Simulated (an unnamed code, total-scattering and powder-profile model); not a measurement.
# A powder scan of SbP

Simulated profile: kinematic lines, pseudo-Voigt shape with a Gaussian part from the instrument and a Lorentzian part 0.9λ/(D cos θ) + 4ε tan θ from the sample; no absorption or asymmetry.

Set-up: neutrons of λ = 2.41 Å; 10° to 120° in steps of 0.05°; instrument width H² = U tan²θ + V tan θ + W with U = 0.0954, V = -0.0812, W = 0.137 deg²; strongest peak 10000 counts, Poisson noise, background 2 % of it at low angle. The phase is pure SbP. A made-up structure: cell and coordinates come from a PBEsol relaxation of a made-up starting structure. Peaks picked from the smoothed scan:

```
 2θ (°)  height  FWHM (°)
 42.006     4.8     0.740
 43.807     2.1     0.716
 50.631   100.0     0.809
 73.047    43.2     0.799
 75.757    46.9     0.991
 87.983     8.9     0.845
 91.566     8.9     1.976
 96.854    27.4     1.167
117.553    17.1     1.398
```

Picked widths are read at half the prominence, so those of peaks with close neighbours or at the end of the range are artefacts.

**Task.** Index the well-separated peaks and refine the cell.

On hexagonal axes (1/d² = 4(h² + hk + k²)/(3a²) + l²/c²) the peaks free of neighbours at other d are 42.006° = 003, 50.631° = 012, 73.047° = 104, 75.757° = 110, 87.983° = 015, 96.854° = 202, 117.553° = 024. Least squares on the picked positions gives a = 3.9249 Å, c = 10.0852 Å, r.m.s. 0.0142° in 2θ. The other picked peaks are weak, overlap or lie at the end of the range, and are left out of the fit.

The simulation used a = 3.9248 Å, c = 10.0823 Å in R3m, with crystallites of 25 nm and microstrain 0.001; 11 lines above 0.2 % of the strongest lie in the range and 9 maxima were picked. The fitted edges miss the true ones by up to 0.0029 Å.

All indices obey -h+k+l=3n, so the lattice is rhombohedrally centred (R). The space group sets no further condition on zones or rows. Absences alone leave R3, R-3, R32, R3m and R-3m; intensities must choose among them.

The run (unnamed code, cell relaxation, PBEsol, SbP, 2 atoms, k-mesh 8×8×8, cutoff 420 eV) took 7.2 s on 4 threads of Arm Neoverse V1, shared host.

[Logs are printed without paths, hosts, clocks, repeated set-up lines and the standing remarks that a program may print on its own settings, such as how far it seeks lower states.]

[A formula made up here can match a known compound.]
